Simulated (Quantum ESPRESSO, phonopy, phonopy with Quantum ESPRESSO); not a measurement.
# Grüneisen parameters and expansion of HfN (Fm-3m), part 6 of 7

Which modes of HfN drive its thermal expansion?

Quantum ESPRESSO 7.5; DFT PBEsol, scalar-relativistic, plane waves, GBRV ultrasoft pseudopotentials.

So far. Step 13 (Lattice dynamics at this volume, V/V0 0.985): The time given is that of the 2 pw.x runs on displaced cells behind this step. Step 14 (Self-consistent run, V/V0 1.03): The run ends at a pressure of -8.06 GPa.

The database entry behind the starting cell differs from later determinations by our own check (about 0.3 % short), so it need not match the best structure at ambient conditions.

### 15. Forces on a displaced cell

One atom (for the harmonic constants) or a pair of atoms (for the cubic ones) is moved by a few hundredths of an ångström; the forces on all atoms give a column of force constants. The threshold is tight because the forces are small.

System of this step: HfN. It takes space group Imm2 (No. 44, orthorhombic). The conventional cell has a = 6.423 Å, b = 9.083 Å, c = 6.423 Å, α = 90.00°, β = 90.00°, γ = 90.00°. Nearest to Hf lie 6 N at 2.26 to 2.28 Å. Hf has 6 N at 2.27 Å nearest. Nearest to Hf lie 6 N at 2.27 Å. Nearest to N lie 6 Hf at 2.27 Å. Farther neighbours and most contacts between anions are not listed.

Contents of disp-00001.in:

```
&control
   calculation = 'scf'
   prefix = 'x'
   outdir = './tmp'
   pseudo_dir = './pseudo'
   tprnfor = .true.
   disk_io = 'none'
/
&system
   ibrav = 0
   nat = 16
   ntyp = 2
   ecutwfc = 45.0
   ecutrho = 270.0
   occupations = 'smearing'
   smearing = 'mv'
   degauss = 0.02
/
&electrons
   conv_thr = 1.0d-11
   mixing_beta = 0.7
   electron_maxstep = 100
/
ATOMIC_SPECIES
 Hf    178.4900  Hf.upf
 N      14.0070  N.upf
CELL_PARAMETERS angstrom
     0.000000000    4.541408514    4.541408514
     4.541408514    0.000000000    4.541408514
     4.541408514    4.541408514    0.000000000
ATOMIC_POSITIONS crystal
 Hf     0.003114042   0.000000000   0.000000000
 Hf     0.500000000   0.000000000   0.000000000
 Hf     0.000000000   0.500000000   0.000000000
 Hf     0.500000000   0.500000000   0.000000000
 Hf     0.000000000   0.000000000   0.500000000
 Hf     0.500000000   0.000000000   0.500000000
 Hf     0.000000000   0.500000000   0.500000000
 Hf     0.500000000   0.500000000   0.500000000
 N      0.250000000   0.250000000   0.250000000
 N      0.750000000   0.250000000   0.250000000
 N      0.250000000   0.750000000   0.250000000
 N      0.750000000   0.750000000   0.250000000
 N      0.250000000   0.250000000   0.750000000
 N      0.750000000   0.250000000   0.750000000
 N      0.250000000   0.750000000   0.750000000
 N      0.750000000   0.750000000   0.750000000
K_POINTS automatic
 6 6 6 0 0 0
```

Launch:

```bash
$ OMP_NUM_THREADS=1 mpirun -n 4 pw.x -nk 4 -in disp-00001.in > disp-00001.out
```

What it wrote:

```text
[banner, memory and clock lines left out]
Program PWSCF v.7.5

     Message from routine setup:
     using ibrav=0 with symmetry is DISCOURAGED, use correct ibrav instead

     G-vector sticks info

     bravais-lattice index     =            0
     lattice parameter (alat)  =      12.1368  a.u.
     unit-cell volume          =    1264.1491 (a.u.)^3
     number of atoms/cell      =           16
     number of atomic types    =            2
[...]
atom    2 type  1   force =    -0.00000000    0.00129860    0.00129860
     atom    3 type  1   force =     0.00072959    0.00014969    0.00056742
[...]
atom   15 type  2   force =     0.00003638    0.00049101    0.00049101
     atom   16 type  2   force =    -0.00000811    0.00028106    0.00028106

     Total force =     0.011741     Total SCF correction =     0.000001
     Message from routine punch:
     Nothing written, as per user request (disk_io='none')
[key lines of the parts left out:]
!    total energy              =   -1431.26913722 Ry
the Fermi energy is    18.3887 ev
convergence has been achieved in  18 iterations
```

Wall time 7.4 min (4 MPI ranks of Arm Neoverse V1, shared host); 29 min of CPU time.

### 16. Phonons, V/V0 1.03

This step: DFT PBEsol, scalar-relativistic, plane waves, GBRV ultrasoft pseudopotentials (phonopy with Quantum ESPRESSO 4.10.0 / 7.5).

Run time: 7.4 min. Hardware: 8 threads.

Phonopy, no LO-TO term. Phonon branches along the path, in cm⁻¹:

```
    point  branch 1  branch 2  branch 3  branch 4  branch 5  branch 6
        Γ         0         0         0       480       480       480
  halfway       100       100       139       478       495       495
        X       144       144       164       466       487       487
  halfway       143       147       161       471       489       490
        U       140       152       153       485       493       497
jump to K       140       152       153       485       493       497
  halfway       100       108       136       492       498       502
        Γ         0         0         0       480       480       480
  halfway        91        91       118       492       497       497
        L       118       118       161       505       515       515
  halfway       131       134       159       497       502       506
        W       149       149       151       490       490       496
  halfway       144       148       159       476       491       492
        X       144       144       164       466       487       487
```

The phonon branches as a text plot (rows in cm⁻¹):

```
    505 |     ****       **********         *****************
    483 |******************     *************           *********
    462 |         ******                                      ***
    440 |
    419 |
    397 |
    376 |
    354 |
    333 |
    311 |
    290 |
    268 |
    247 |
    225 |
    204 |
    183 |
    161 |       ****************               ******************
    140 |     **  ************  *            **       ***********
    118 |    *  **            *****         *  *******
     97 |     **                ***        ****
     75 |  ***                   ****    ***
     54 | ***                      **    **
     32 | *                          *  *
     11 |*                            **
         Γ           X  U|K            Γ         L        W     X
```

No mode is imaginary beyond numerical noise along the path. The highest zone-centre mode (no LO–TO term) moved by -5.7 % for a volume change of +3.0 %.

The time given is that of the 2 pw.x runs on displaced cells behind this step.

### 17. Ground state at this cell, V/V0 0.97

A tight ground state at this cell gives the energy of this member; its pressure is the stress at this cutoff, which can carry an offset from the finite basis.

This step: DFT PBEsol, scalar-relativistic, plane waves, GBRV ultrasoft pseudopotentials (Quantum ESPRESSO 7.5).

System of this step: HfN. It takes space group Fm-3m (No. 225, cubic). The conventional cell has a = 4.451 Å, b = 4.451 Å, c = 4.451 Å, α = 90.00°, β = 90.00°, γ = 90.00°. Nearest to Hf lie 6 N at 2.23 Å. Nearest to N lie 6 Hf at 2.23 Å. Farther neighbours and most contacts between anions are not listed.

Contents of scf.in:

```
&control
   calculation = 'scf'
   prefix = 'x'
   outdir = './tmp'
   pseudo_dir = './pseudo'
   tprnfor = .true.
   tstress = .true.
/
&system
   ibrav = 0
   nat = 2
   ntyp = 2
   ecutwfc = 45.0
   ecutrho = 270.0
   occupations = 'smearing'
   smearing = 'mv'
   degauss = 0.02
/
&electrons
   conv_thr = 1.0d-12
   mixing_beta = 0.7
   electron_maxstep = 100
/
ATOMIC_SPECIES
 Hf    178.4900  Hf.upf
 N      14.0070  N.upf
CELL_PARAMETERS angstrom
     0.000000000    2.225727939    2.225727939
     2.225727939    0.000000000    2.225727939
     2.225727939    2.225727939    0.000000000
ATOMIC_POSITIONS crystal
 Hf     0.000000000   0.000000000   0.000000000
 N      0.500000000   0.500000000   0.500000000
K_POINTS automatic
 14 14 14 0 0 0
```

Launch:

```bash
$ OMP_NUM_THREADS=1 mpirun -n 8 pw.x -nk 8 -in scf.in > scf.out
```

What it wrote:

```text
[banner, memory and clock lines left out]
Program PWSCF v.7.5

     Message from routine setup:
     using ibrav=0 with symmetry is DISCOURAGED, use correct ibrav instead

     G-vector sticks info

     bravais-lattice index     =            0
     lattice parameter (alat)  =       5.9482  a.u.
     unit-cell volume          =     148.8137 (a.u.)^3
     number of atoms/cell      =            2
     number of atomic types    =            2
[...]
Computing stress (Cartesian axis) and pressure

     negative rho (up, down):  1.143E-01 0.000E+00
          total   stress  (Ry/bohr**3)                   (kbar)     P=       94.22
   0.00064050  -0.00000000  -0.00000000           94.22       -0.00       -0.00
  -0.00000000   0.00064050  -0.00000000           -0.00       94.22       -0.00
  -0.00000000  -0.00000000   0.00064050           -0.00       -0.00       94.22

     XML data file, charge density, pseudopotentials, collected wavefunctions
[key lines of the parts left out:]
!    total energy              =    -178.90776249 Ry
the Fermi energy is    19.5892 ev
convergence has been achieved in  13 iterations
```

The job ended after 4 s (8 MPI ranks; 31 s of CPU time).

The run ends at a pressure of 9.42 GPa.

### 18. Forces on a displaced cell

One atom (for the harmonic constants) or a pair of atoms (for the cubic ones) is moved by a few hundredths of an ångström; the forces on all atoms give a column of force constants. The threshold is tight because the forces are small.

System of this step: HfN. The structure is orthorhombic, space group Imm2 (No. 44). Conventional cell: a = 6.295 Å, b = 8.903 Å, c = 6.295 Å, α = 90.00°, β = 90.00°, γ = 90.00°. Nearest to Hf lie 6 N at 2.21 to 2.24 Å. Hf has 6 N at 2.23 Å nearest. Nearest to Hf lie 6 N at 2.23 Å. N has 6 Hf at 2.23 Å nearest. Farther neighbours and most contacts between anions are not listed.

Changes to disp-00001.in since step 15:

```diff
@@ -27,7 +27,7 @@
 CELL_PARAMETERS angstrom
-     0.000000000    4.541408514    4.541408514
-     4.541408514    0.000000000    4.541408514
-     4.541408514    4.541408514    0.000000000
+     0.000000000    4.451455877    4.451455877
+     4.451455877    0.000000000    4.451455877
+     4.451455877    4.451455877    0.000000000
 ATOMIC_POSITIONS crystal
- Hf     0.003114042   0.000000000   0.000000000
+ Hf     0.003176969   0.000000000   0.000000000
  Hf     0.500000000   0.000000000   0.000000000
```

Launch:

```bash
$ OMP_NUM_THREADS=1 mpirun -n 4 pw.x -nk 4 -in disp-00001.in > disp-00001.out
```

What it wrote:

```text
[banner, memory and clock lines left out]
Program PWSCF v.7.5

     Message from routine setup:
     using ibrav=0 with symmetry is DISCOURAGED, use correct ibrav instead

     G-vector sticks info

     bravais-lattice index     =            0
     lattice parameter (alat)  =      11.8964  a.u.
     unit-cell volume          =    1190.5094 (a.u.)^3
     number of atoms/cell      =           16
     number of atomic types    =            2
[...]
atom    2 type  1   force =     0.00000000    0.00171044    0.00171044
     atom    3 type  1   force =     0.00096013    0.00013881    0.00074857
[...]
atom   15 type  2   force =     0.00004499    0.00049306    0.00049306
     atom   16 type  2   force =    -0.00000872    0.00030277    0.00030277

     Total force =     0.015293     Total SCF correction =     0.000006
     Message from routine punch:
     Nothing written, as per user request (disk_io='none')
[key lines of the parts left out:]
!    total energy              =   -1431.26692352 Ry
the Fermi energy is    19.5602 ev
convergence has been achieved in  16 iterations
```

Elapsed: 6.6 min, on 4 MPI ranks; 26 min of CPU time.

### 19. Phonons, V/V0 0.97

This step: DFT PBEsol, scalar-relativistic, plane waves, GBRV ultrasoft pseudopotentials (phonopy with Quantum ESPRESSO 4.10.0 / 7.5).

It took 6.6 min on 8 threads.

No mode is imaginary beyond numerical noise along the path. The highest zone-centre mode (no LO–TO term) moved by +6.0 % for a volume change of -3.0 %.

The time given is that of the 2 pw.x runs on displaced cells behind this step.

### 20. Self-consistent run, V/V0 1.05

A tight ground state at this cell gives the energy of this member; its pressure is the stress at this cutoff, which can carry an offset from the finite basis.

This step: DFT PBEsol, scalar-relativistic, plane waves, GBRV ultrasoft pseudopotentials (Quantum ESPRESSO 7.5).

System of this step: HfN. Symmetry: Fm-3m, No. 225, cubic system. The conventional cell has a = 4.571 Å, b = 4.571 Å, c = 4.571 Å, α = 90.00°, β = 90.00°, γ = 90.00°. Nearest to Hf lie 6 N at 2.29 Å. Nearest to N lie 6 Hf at 2.29 Å. Farther neighbours and most contacts between anions are not listed.

Changes to scf.in since step 17:

```diff
@@ -27,5 +27,5 @@
 CELL_PARAMETERS angstrom
-     0.000000000    2.225727939    2.225727939
-     2.225727939    0.000000000    2.225727939
-     2.225727939    2.225727939    0.000000000
+     0.000000000    2.285307258    2.285307258
+     2.285307258    0.000000000    2.285307258
+     2.285307258    2.285307258    0.000000000
 ATOMIC_POSITIONS crystal
```

Launch:

```bash
$ OMP_NUM_THREADS=1 mpirun -n 8 pw.x -nk 8 -in scf.in > scf.out
```

What it wrote:

```text
[banner, memory and clock lines left out]
Program PWSCF v.7.5

     Message from routine setup:
     using ibrav=0 with symmetry is DISCOURAGED, use correct ibrav instead

     G-vector sticks info

     bravais-lattice index     =            0
     lattice parameter (alat)  =       6.1074  a.u.
     unit-cell volume          =     161.0870 (a.u.)^3
     number of atoms/cell      =            2
     number of atomic types    =            2
[...]
Computing stress (Cartesian axis) and pressure

     negative rho (up, down):  1.142E-01 0.000E+00
          total   stress  (Ry/bohr**3)                   (kbar)     P=     -127.58
  -0.00086729  -0.00000000   0.00000000         -127.58       -0.00        0.00
  -0.00000000  -0.00086729   0.00000000           -0.00     -127.58        0.00
   0.00000000   0.00000000  -0.00086729            0.00        0.00     -127.58

     XML data file, charge density, pseudopotentials, collected wavefunctions
[key lines of the parts left out:]
!    total energy              =    -178.90599414 Ry
the Fermi energy is    18.0465 ev
convergence has been achieved in  11 iterations
```

It took 4.7 s on 8 MPI ranks; 37 s of CPU time.

The run ends at a pressure of -12.76 GPa.

### 21. A displaced supercell

One atom (for the harmonic constants) or a pair of atoms (for the cubic ones) is moved by a few hundredths of an ångström; the forces on all atoms give a column of force constants. The threshold is tight because the forces are small.

System of this step: HfN. Symmetry: Imm2, No. 44, orthorhombic system. Conventional cell: a = 6.464 Å, b = 9.141 Å, c = 6.464 Å, α = 90.00°, β = 90.00°, γ = 90.00°. Nearest to Hf lie 6 N at 2.27 to 2.30 Å. Hf has 6 N at 2.29 Å nearest. Nearest to N lie 6 Hf at 2.29 Å. Farther neighbours and most contacts between anions are not listed.

Changes to disp-00001.in since step 18:

```diff
@@ -27,7 +27,7 @@
 CELL_PARAMETERS angstrom
-     0.000000000    4.451455877    4.451455877
-     4.451455877    0.000000000    4.451455877
-     4.451455877    4.451455877    0.000000000
+     0.000000000    4.570614516    4.570614516
+     4.570614516    0.000000000    4.570614516
+     4.570614516    4.570614516    0.000000000
 ATOMIC_POSITIONS crystal
- Hf     0.003176969   0.000000000   0.000000000
+ Hf     0.003094143   0.000000000   0.000000000
  Hf     0.500000000   0.000000000   0.000000000
```

Launch:

```bash
$ OMP_NUM_THREADS=1 mpirun -n 4 pw.x -nk 4 -in disp-00001.in > disp-00001.out
```

What it wrote:

```text
[banner, memory and clock lines left out]
Program PWSCF v.7.5

     Message from routine setup:
     using ibrav=0 with symmetry is DISCOURAGED, use correct ibrav instead

     G-vector sticks info

     bravais-lattice index     =            0
     lattice parameter (alat)  =      12.2149  a.u.
     unit-cell volume          =    1288.6957 (a.u.)^3
     number of atoms/cell      =           16
     number of atomic types    =            2
[...]
atom    2 type  1   force =     0.00000000    0.00118078    0.00118078
     atom    3 type  1   force =     0.00066387    0.00015162    0.00051553
[...]
atom   15 type  2   force =     0.00003388    0.00048841    0.00048841
     atom   16 type  2   force =    -0.00000791    0.00027450    0.00027450

     Total force =     0.010718     Total SCF correction =     0.000001
     Message from routine punch:
     Nothing written, as per user request (disk_io='none')
[key lines of the parts left out:]
!    total energy              =   -1431.25206348 Ry
the Fermi energy is    18.0238 ev
convergence has been achieved in  18 iterations
```

Wall time 7.4 min (4 MPI ranks).

### 22. Phonons, V/V0 1.05

This step: DFT PBEsol, scalar-relativistic, plane waves, GBRV ultrasoft pseudopotentials (phonopy with Quantum ESPRESSO 4.10.0 / 7.5).

Wall time 7.4 min (8 threads); 59 min of CPU time.

No mode is imaginary beyond numerical noise along the path. The highest zone-centre mode (no LO–TO term) moved by -9.5 % for a volume change of +5.0 %.

The time given is that of the 2 pw.x runs on displaced cells behind this step.

### 23. Mode Grüneisen parameters

This step: DFT PBEsol, scalar-relativistic, plane waves, GBRV ultrasoft pseudopotentials (phonopy 4.10.0).

This step gave:

```yaml
share_of_modes_with_a_negative_grueneisen_parameter: 0
```

Mean Grüneisen, by row:

```
T (K)  heat-capacity-weighted mean  root mean square
   50                        1.834             1.878
  100                        1.854             1.892
  200                        1.858             1.887
  300                        1.858             1.882
  500                        1.858             1.879
  800                        1.858             1.878
```

The mean mode Grueneisen parameter by wavenumber:

```
wavenumber (cm⁻¹)  mean mode Grueneisen parameter
                9                               -
               27                            1.65
               63                            1.67
               82                            1.67
              118                            1.89
              136                            1.89
              154                            1.76
              190                               -
              208                               -
              226                               -
              263                               -
              281                               -
              317                               -
              335                               -
              353                               -
              390                               -
              408                               -
              426                               -
              462                               -
              480                               -
              516                            1.88
              535                            1.83
```

Volume series, by row:

```
 V/V0  V (Å³/atom)  pressure (GPa)  E - E0 (meV/atom)  gap (eV)  zero-point energy (meV/atom)  lowest on the path (cm⁻¹)  highest at Gamma without the LO-TO term (cm⁻¹)
 0.97        11.03           9.422              10.48         0                         65.17                          0                                           539.8
0.985         11.2           4.514              2.709         0                         63.41                          0                                           524.5
    1        11.37          -0.022                  0         0                         61.67                          0                                           509.4
1.015        11.54            -4.2              1.926         0                         59.97                          0                                           494.6
 1.03        11.71          -8.064              8.133         0                         58.31                          0                                           480.1
 1.05        11.94          -12.76              22.51         0                         56.13                          0                                           461.2
```

The optical frequency at Gamma without the LO-TO term, mode 4 by V/V0:

```
  V/V0  optical frequency at Gamma without the LO-TO term, mode 4 (cm⁻¹)
0.9700                                                               540
0.9850                                                               524
1.0000                                                               509
1.0150                                                               495
1.0300                                                               480
1.0500                                                               461
```

Grüneisen at points, by row:

```
point  branch  frequency (cm⁻¹)  mode Grüneisen parameter
    Γ       4             509.4                      1.96
    X       1             148.9                      1.14
    X       3             171.9                      1.46
    X       4               495                      2.01
    X       5             515.3                      1.86
    U       1             146.8                      1.64
    U       2             159.4                      1.49
    U       3             161.6                      1.75
    U       4             513.8                      1.94
    U       5             521.5                      1.84
    U       6             524.4                       1.8
    K       1             146.8                      1.64
    K       2             159.4                      1.49
    K       3             161.6                      1.75
    K       4             513.8                      1.94
    K       5             521.5                      1.84
    K       6             524.4                       1.8
    L       1             126.8                      2.45
    L       3             173.3                      2.38
    L       4             534.8                      1.88
    L       5             543.4                      1.77
    W       1             155.3                      1.43
    W       3             160.2                      2.01
    W       4             518.5                       1.9
    W       6             523.3                      1.77
```

The printed pressures lie 0.30 GPa below −dE/dV of the same runs on average, in a series that spans 22 GPa: energy and stress disagree, as they do when the basis is incomplete, so the pressures are not converged.

[end of part 6 of 7]

[Logs are printed without paths, hosts, clocks, repeated set-up lines and the standing remarks that a program may print on its own settings, such as how far it seeks lower states.]

[Hosts, paths, dates, database ids (printed as entryN), source tags and the programs' standing remarks are cut or masked in the printed files.]

[A step with changed settings may run another functional than the one named; its input shows which.]

[Of the runs on displaced cells, only some may be shown.]
